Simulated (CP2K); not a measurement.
# NEXAFS of 4-hydroxypyridine from linear-response TDDFT, part 2 of 2

Wanted: line positions and strengths at the N K edge of 4-hydroxypyridine.

CP2K 2026.2; core excitations of 4-hydroxypyridine by linear-response TDDFT with core-valence separation.

So far. Step 4 (GW2X correction, N K edge): Against PBEh(45%) in aug-cc-pVDZ, the leading line moves by +4.77 eV, to 399.86 eV. Step 5 (Another functional, N K edge): Against PBEh(45%) in aug-cc-pVDZ, the leading line moves by -6.65 eV, to 388.44 eV; the strength of N5's goes from 0.0505 to 0.0387. The next line of N5 over the strength cut lies 4.35 eV higher, against 5.98.

### Step 6. GW2X on another functional, N K edge

Level of this step: core excitations by linear-response TDDFT with core-valence separation, all-electron GAPW, PBE0, GW2X correction of the core level (CP2K).

Changed: functional from PBEh(45%) to PBE0 and GW2X switched on. The orbitals of the earlier run with this functional and basis are copied in, so most of the SCF is skipped.

run.inp

```
&GLOBAL
  PROJECT mol
  RUN_TYPE ENERGY
  PRINT_LEVEL LOW
  PREFERRED_DIAG_LIBRARY SCALAPACK
&END GLOBAL
&FORCE_EVAL
  &DFT
    BASIS_SET_FILE_NAME EMSL_BASIS_SETS
    POTENTIAL_FILE_NAME POTENTIAL
    AUTO_BASIS RI_XAS MEDIUM
    CHARGE 0
    &MGRID
      CUTOFF 300
      REL_CUTOFF 50
      NGRIDS 5
    &END MGRID
    &QS
      METHOD GAPW
    &END QS
    &POISSON
      PERIODIC NONE
      PSOLVER WAVELET
    &END POISSON
    &SCF
      SCF_GUESS RESTART
      EPS_SCF 1.0E-07
      MAX_SCF 60
    &END SCF
    &XC
      &XC_FUNCTIONAL
        &HYB_GGA_XC_PBEH
        &END HYB_GGA_XC_PBEH
      &END XC_FUNCTIONAL
      &HF
        FRACTION 0.25
        &MEMORY
          MAX_MEMORY 4800
        &END MEMORY
      &END HF
    &END XC
    &XAS_TDP
      &DONOR_STATES
        DEFINE_EXCITED BY_INDEX
        ATOM_LIST 5
        STATE_TYPES 1s
        N_SEARCH 7
        LOCALIZE
      &END DONOR_STATES
      TAMM_DANCOFF T
      N_EXCITED 30
      GRID N 150 200
      &KERNEL
        RI_REGION 3
        &XC_FUNCTIONAL
          &HYB_GGA_XC_PBEH
          &END HYB_GGA_XC_PBEH
        &END XC_FUNCTIONAL
        &EXACT_EXCHANGE
          FRACTION 0.25
        &END EXACT_EXCHANGE
      &END KERNEL
      &GW2X
      &END GW2X
    &END XAS_TDP
    &LOCALIZE
    &END LOCALIZE
  &END DFT
  &SUBSYS
    &CELL
      ABC 14 14 14
      PERIODIC NONE
    &END CELL
    &TOPOLOGY
      &CENTER_COORDINATES
      &END CENTER_COORDINATES
    &END TOPOLOGY
    &COORD
      O     2.150396   -0.778088   -0.263041
      C     0.864627   -0.327578   -0.112054
      C    -0.180636   -1.233168   -0.326998
      C    -1.487812   -0.776728   -0.164968
      N    -1.822420    0.481263    0.184078
      C    -0.800259    1.331250    0.378559
      C     0.547403    0.987982    0.246377
      H     2.762478   -0.041394   -0.084400
      H     0.032655   -2.262794   -0.610110
      H    -2.322475   -1.464024   -0.325207
      H    -1.072105    2.352386    0.658147
      H     1.328149    1.730893    0.419616
    &END COORD
    &KIND O
      BASIS_SET aug-cc-pVDZ
      POTENTIAL ALL
    &END KIND
    &KIND C
      BASIS_SET aug-cc-pVDZ
      POTENTIAL ALL
    &END KIND
    &KIND N
      BASIS_SET aug-cc-pVDZ
      POTENTIAL ALL
    &END KIND
    &KIND H
      BASIS_SET aug-cc-pVDZ
      POTENTIAL ALL
    &END KIND
  &END SUBSYS
&END FORCE_EVAL
```

On the command line:

```console
> OMP_NUM_THREADS=2 cp2k.psmp -i run.inp -o run.out
```

Numbers of over 12 decimals in the logs are rounded to 6 here.

The program printed:

```text
 [... SCF ...]
 Total energy:                                              -323.185513
 [...]
  # Start of calculations for donor state of type 1s for atom   5 of kind N
    The following localized MO(s) have been associated with the donor state(s)
    based on the overlap with the components of a minimal STO basis:
                                             Spin   MO index     overlap(sum)
                                                1          2          0.99043
[...]
4                        0.000086
      Final GW2X shift for this donor MO (eV):  13.240997
    Calculations done:
    First singlet XAS excitation energy (eV):                401.685614
    Ionization potentials for XPS (GW2X):                    404.981941
  !===========================================================================!
  !     End of TDDFPT driven X-rays absorption spectroscopy calculations      !
  !===========================================================================!
 ENERGY| Total FORCE_EVAL ( QS ) energy [hartree]           -321.568454
```

The job ended after 33 s (2 threads of Arm Neoverse V1, shared host; peak memory 2.5 GiB; 57 s of CPU time).

The closing ENERGY line (-321.568 Ha) differs from the SCF total energy (-323.186 Ha); it is printed after the GW2X step and isn't used here.

Against PBEh(45%) in aug-cc-pVDZ, the leading line moves by +6.60 eV, to 401.69 eV. The next line of N5 over the strength cut lies 4.34 eV higher, against 5.98.

```tsv
atom	GW2X shift (eV)	core ionisation energy (eV)	leading line (eV)	term value (eV)
N5	13.24	404.98	401.69	3.29
```

### Step 7. Another basis, N K edge

Changed: basis from aug-cc-pVDZ to aug-pc-1.

run.inp

```
&GLOBAL
  PROJECT mol
  RUN_TYPE ENERGY
  PRINT_LEVEL LOW
  PREFERRED_DIAG_LIBRARY SCALAPACK
&END GLOBAL
&FORCE_EVAL
  &DFT
    BASIS_SET_FILE_NAME EMSL_BASIS_SETS
    POTENTIAL_FILE_NAME POTENTIAL
    AUTO_BASIS RI_XAS MEDIUM
    CHARGE 0
    &MGRID
      CUTOFF 300
      REL_CUTOFF 50
      NGRIDS 5
    &END MGRID
    &QS
      METHOD GAPW
    &END QS
    &POISSON
      PERIODIC NONE
      PSOLVER WAVELET
    &END POISSON
    &SCF
      SCF_GUESS ATOMIC
      EPS_SCF 1.0E-07
      MAX_SCF 60
    &END SCF
    &XC
      &XC_FUNCTIONAL
        &HYB_GGA_XC_PBEH
          _BETA 0.45
        &END HYB_GGA_XC_PBEH
      &END XC_FUNCTIONAL
      &HF
        FRACTION 0.45
        &MEMORY
          MAX_MEMORY 4800
        &END MEMORY
      &END HF
    &END XC
    &XAS_TDP
      &DONOR_STATES
        DEFINE_EXCITED BY_INDEX
        ATOM_LIST 5
        STATE_TYPES 1s
        N_SEARCH 7
        LOCALIZE
      &END DONOR_STATES
      TAMM_DANCOFF T
      N_EXCITED 30
      GRID N 150 200
      &KERNEL
        RI_REGION 3
        &XC_FUNCTIONAL
          &HYB_GGA_XC_PBEH
            _BETA 0.45
          &END HYB_GGA_XC_PBEH
        &END XC_FUNCTIONAL
        &EXACT_EXCHANGE
          FRACTION 0.45
        &END EXACT_EXCHANGE
      &END KERNEL
    &END XAS_TDP
    &LOCALIZE
    &END LOCALIZE
  &END DFT
  &SUBSYS
    &CELL
      ABC 14 14 14
      PERIODIC NONE
    &END CELL
    &TOPOLOGY
      &CENTER_COORDINATES
      &END CENTER_COORDINATES
    &END TOPOLOGY
    &COORD
      O     2.150396   -0.778088   -0.263041
      C     0.864627   -0.327578   -0.112054
      C    -0.180636   -1.233168   -0.326998
      C    -1.487812   -0.776728   -0.164968
      N    -1.822420    0.481263    0.184078
      C    -0.800259    1.331250    0.378559
      C     0.547403    0.987982    0.246377
      H     2.762478   -0.041394   -0.084400
      H     0.032655   -2.262794   -0.610110
      H    -2.322475   -1.464024   -0.325207
      H    -1.072105    2.352386    0.658147
      H     1.328149    1.730893    0.419616
    &END COORD
    &KIND O
      BASIS_SET aug-pc-1
      POTENTIAL ALL
    &END KIND
    &KIND C
      BASIS_SET aug-pc-1
      POTENTIAL ALL
    &END KIND
    &KIND N
      BASIS_SET aug-pc-1
      POTENTIAL ALL
    &END KIND
    &KIND H
      BASIS_SET aug-pc-1
      POTENTIAL ALL
    &END KIND
  &END SUBSYS
&END FORCE_EVAL
```

The program printed:

```text
 [... SCF ...]
 Total energy:                                              -323.108645
 [...]
  # Start of calculations for donor state of type 1s for atom   5 of kind N
    The following localized MO(s) have been associated with the donor state(s)
    based on the overlap with the components of a minimal STO basis:
                                             Spin   MO index     overlap(sum)
                                                1          2          0.99345
    The next best overlap for spin 1 is 0.00000 for MO with index    1
    Mulliken population analysis retricted to the associated MO(s) yields:
                                                  Spin  MO index     charge
                                                     1         2      0.993
    Calculations done:
    First singlet XAS excitation energy (eV):                394.677994
  !===========================================================================!
  !     End of TDDFPT driven X-rays absorption spectroscopy calculations      !
  !===========================================================================!
 ENERGY| Total FORCE_EVAL ( QS ) energy [hartree]           -323.108645
```

Elapsed: 98 s, on 2 threads; peak memory 2.4 GiB; 2.9 min of CPU time.

Against PBEh(45%) in aug-cc-pVDZ, the leading line moves by -0.41 eV, to 394.68 eV; the strength of N5's goes from 0.0505 to 0.0525. The next line of N5 over the strength cut lies 5.74 eV higher, against 5.98.

```tsv
atom	energy (eV)	states	strength, one atom
N5 (bonded to 2 C)	394.68	1	0.0525
	400.42	1	0.0028
	400.77	1	0.0024
	401.49	1	0.0040
```

### Step 8. Scalar relativity, N K edge

Changed: relativity from none to ZORA.

run.inp

```
&GLOBAL
  PROJECT mol
  RUN_TYPE ENERGY
  PRINT_LEVEL LOW
  PREFERRED_DIAG_LIBRARY SCALAPACK
&END GLOBAL
&FORCE_EVAL
  &DFT
    BASIS_SET_FILE_NAME EMSL_BASIS_SETS
    POTENTIAL_FILE_NAME POTENTIAL
    AUTO_BASIS RI_XAS MEDIUM
    CHARGE 0
    &MGRID
      CUTOFF 300
      REL_CUTOFF 50
      NGRIDS 5
    &END MGRID
    &QS
      METHOD GAPW
    &END QS
    &POISSON
      PERIODIC NONE
      PSOLVER WAVELET
    &END POISSON
    &SCF
      SCF_GUESS ATOMIC
      EPS_SCF 1.0E-07
      MAX_SCF 60
    &END SCF
    &RELATIVISTIC
      METHOD ZORA
      ZORA_TYPE MP
      TRANSFORMATION ATOM
    &END RELATIVISTIC
    &XC
      &XC_FUNCTIONAL
        &HYB_GGA_XC_PBEH
          _BETA 0.45
        &END HYB_GGA_XC_PBEH
      &END XC_FUNCTIONAL
      &HF
        FRACTION 0.45
        &MEMORY
          MAX_MEMORY 4800
        &END MEMORY
      &END HF
    &END XC
    &XAS_TDP
      &DONOR_STATES
        DEFINE_EXCITED BY_INDEX
        ATOM_LIST 5
        STATE_TYPES 1s
        N_SEARCH 7
        LOCALIZE
      &END DONOR_STATES
      TAMM_DANCOFF T
      N_EXCITED 30
      GRID N 150 200
      &KERNEL
        RI_REGION 3
        &XC_FUNCTIONAL
          &HYB_GGA_XC_PBEH
            _BETA 0.45
          &END HYB_GGA_XC_PBEH
        &END XC_FUNCTIONAL
        &EXACT_EXCHANGE
          FRACTION 0.45
        &END EXACT_EXCHANGE
      &END KERNEL
    &END XAS_TDP
    &LOCALIZE
    &END LOCALIZE
  &END DFT
  &SUBSYS
    &CELL
      ABC 14 14 14
      PERIODIC NONE
    &END CELL
    &TOPOLOGY
      &CENTER_COORDINATES
      &END CENTER_COORDINATES
    &END TOPOLOGY
    &COORD
      O     2.150396   -0.778088   -0.263041
      C     0.864627   -0.327578   -0.112054
      C    -0.180636   -1.233168   -0.326998
      C    -1.487812   -0.776728   -0.164968
      N    -1.822420    0.481263    0.184078
      C    -0.800259    1.331250    0.378559
      C     0.547403    0.987982    0.246377
      H     2.762478   -0.041394   -0.084400
      H     0.032655   -2.262794   -0.610110
      H    -2.322475   -1.464024   -0.325207
      H    -1.072105    2.352386    0.658147
      H     1.328149    1.730893    0.419616
    &END COORD
    &KIND O
      BASIS_SET aug-cc-pVDZ
      POTENTIAL ALL
    &END KIND
    &KIND C
      BASIS_SET aug-cc-pVDZ
      POTENTIAL ALL
    &END KIND
    &KIND N
      BASIS_SET aug-cc-pVDZ
      POTENTIAL ALL
    &END KIND
    &KIND H
      BASIS_SET aug-cc-pVDZ
      POTENTIAL ALL
    &END KIND
  &END SUBSYS
&END FORCE_EVAL
```

The program printed:

```text
 [... SCF ...]
 Total energy:                                              -323.418696
 [...]
  # Start of calculations for donor state of type 1s for atom   5 of kind N
    The following localized MO(s) have been associated with the donor state(s)
    based on the overlap with the components of a minimal STO basis:
                                             Spin   MO index     overlap(sum)
                                                1          2          0.98733
    The next best overlap for spin 1 is 0.00000 for MO with index    1
    Mulliken population analysis retricted to the associated MO(s) yields:
                                                  Spin  MO index     charge
                                                     1         2      0.987
    Calculations done:
    First singlet XAS excitation energy (eV):                395.644464
  !===========================================================================!
  !     End of TDDFPT driven X-rays absorption spectroscopy calculations      !
  !===========================================================================!
 ENERGY| Total FORCE_EVAL ( QS ) energy [hartree]           -323.418696
```

Wall time 100 s (2 threads); peak memory 2.4 GiB; 2.9 min of CPU time.

Against PBEh(45%) in aug-cc-pVDZ, the leading line moves by +0.55 eV, to 395.64 eV.

### Step 9. A changed run, N K edge

In this try the input is made faulty on purpose, to show what that does.

run.inp

```
&GLOBAL
  PROJECT mol
  RUN_TYPE ENERGY
  PRINT_LEVEL LOW
  PREFERRED_DIAG_LIBRARY SCALAPACK
&END GLOBAL
&FORCE_EVAL
  &DFT
    BASIS_SET_FILE_NAME EMSL_BASIS_SETS
    POTENTIAL_FILE_NAME POTENTIAL
    AUTO_BASIS RI_XAS MEDIUM
    CHARGE 0
    &MGRID
      CUTOFF 300
      REL_CUTOFF 50
      NGRIDS 5
    &END MGRID
    &QS
      METHOD GAPW
    &END QS
    &POISSON
      PERIODIC NONE
      PSOLVER WAVELET
    &END POISSON
    &SCF
      SCF_GUESS RESTART
      EPS_SCF 1.0E-07
      MAX_SCF 60
    &END SCF
    &XC
      &XC_FUNCTIONAL
        &HYB_GGA_XC_PBEH
          _BETA 0.45
        &END HYB_GGA_XC_PBEH
      &END XC_FUNCTIONAL
      &HF
        FRACTION 0.45
        &MEMORY
          MAX_MEMORY 4800
        &END MEMORY
      &END HF
    &END XC
    &XAS_TDP
      &DONOR_STATES
        DEFINE_EXCITED BY_INDEX
        ATOM_LIST 5
        STATE_TYPES 1s
        N_SEARCH 7
        LOCALIZE
      &END DONOR_STATES
      TAMM_DANCOFF T
      N_EXCITED 2
      GRID N 150 200
      &KERNEL
        RI_REGION 3
        &XC_FUNCTIONAL
          &HYB_GGA_XC_PBEH
            _BETA 0.45
          &END HYB_GGA_XC_PBEH
        &END XC_FUNCTIONAL
        &EXACT_EXCHANGE
          FRACTION 0.45
        &END EXACT_EXCHANGE
      &END KERNEL
    &END XAS_TDP
    &LOCALIZE
    &END LOCALIZE
  &END DFT
  &SUBSYS
    &CELL
      ABC 14 14 14
      PERIODIC NONE
    &END CELL
    &TOPOLOGY
      &CENTER_COORDINATES
      &END CENTER_COORDINATES
    &END TOPOLOGY
    &COORD
      O     2.150396   -0.778088   -0.263041
      C     0.864627   -0.327578   -0.112054
      C    -0.180636   -1.233168   -0.326998
      C    -1.487812   -0.776728   -0.164968
      N    -1.822420    0.481263    0.184078
      C    -0.800259    1.331250    0.378559
      C     0.547403    0.987982    0.246377
      H     2.762478   -0.041394   -0.084400
      H     0.032655   -2.262794   -0.610110
      H    -2.322475   -1.464024   -0.325207
      H    -1.072105    2.352386    0.658147
      H     1.328149    1.730893    0.419616
    &END COORD
    &KIND O
      BASIS_SET aug-cc-pVDZ
      POTENTIAL ALL
    &END KIND
    &KIND C
      BASIS_SET aug-cc-pVDZ
      POTENTIAL ALL
    &END KIND
    &KIND N
      BASIS_SET aug-cc-pVDZ
      POTENTIAL ALL
    &END KIND
    &KIND H
      BASIS_SET aug-cc-pVDZ
      POTENTIAL ALL
    &END KIND
  &END SUBSYS
&END FORCE_EVAL
```

The program printed:

```text
 [... SCF ...]
 Total energy:                                              -323.203213
 [...]
  # Start of calculations for donor state of type 1s for atom   5 of kind N
    The following localized MO(s) have been associated with the donor state(s)
    based on the overlap with the components of a minimal STO basis:
                                             Spin   MO index     overlap(sum)
                                                1          2          0.99216
    The next best overlap for spin 1 is 0.00000 for MO with index    1
    Mulliken population analysis retricted to the associated MO(s) yields:
                                                  Spin  MO index     charge
                                                     1         2      0.992
    Calculations done:
    First singlet XAS excitation energy (eV):                395.094435
  !===========================================================================!
  !     End of TDDFPT driven X-rays absorption spectroscopy calculations      !
  !===========================================================================!
 ENERGY| Total FORCE_EVAL ( QS ) energy [hartree]           -323.203213
```

The job ended after 30 s (2 threads; peak memory 2.4 GiB).

The input has a fault: far too few excited states. Against PBEh(45%) in aug-cc-pVDZ, the leading lines stay where they were.

```tsv
atom	energy (eV)	states	strength, one atom
N5 (bonded to 2 C)	395.09	1	0.0505
```

### Step 10. The N K edge level by level

```tsv
level	exact exchange (%)	N5 (eV)
PBE0	25	388.44
PBEh(45%)	45	395.09
PBE0 + GW2X	25	401.69
PBEh(45%) + GW2X	45	399.86
```

Leading lines.

### Step 11. Summary of results

| Quantity | Value |
| --- | --- |
| N 1s ionisation energy, PBEh(45%) + GW2X | N5 405.20 eV |
| N K edge, leading lines, PBEh(45%) + GW2X | N5 399.86 eV |

What this shows: ZORA raises the N K line by 0.55 eV in this basis. With GW2X the ionisation energy of N5 follows the functional less (404.98 and 405.20 eV) than the term value does (3.29 and 5.34 eV). At the N K edge the leading line of N5 moves from 388.4 eV (PBE0) to 395.1 eV (PBEh(45%)); with GW2X it lies at 401.7 eV (PBE0) and 399.9 eV (PBEh(45%)). Lines are vertical, at one geometry, with no vibrational structure. GW2X ionisation energies and lines can be off by 1 to 2 eV either way, and a good line position may hide errors that cancel. These values hold no scalar relativity, about 0.2 eV for N 1s. Rydberg lines, and the discretised continuum above threshold, depend on the basis and the box.

[Banner, clock and machine lines of the logs are left out without a mark of their own.]

[Logs are printed without paths, hosts, clocks, repeated set-up lines and the standing remarks that a program may print on its own settings, such as how far it seeks lower states.]

[Hosts, paths, dates, database ids (printed as entryN), source tags and the programs' standing remarks are cut or masked in the printed files.]
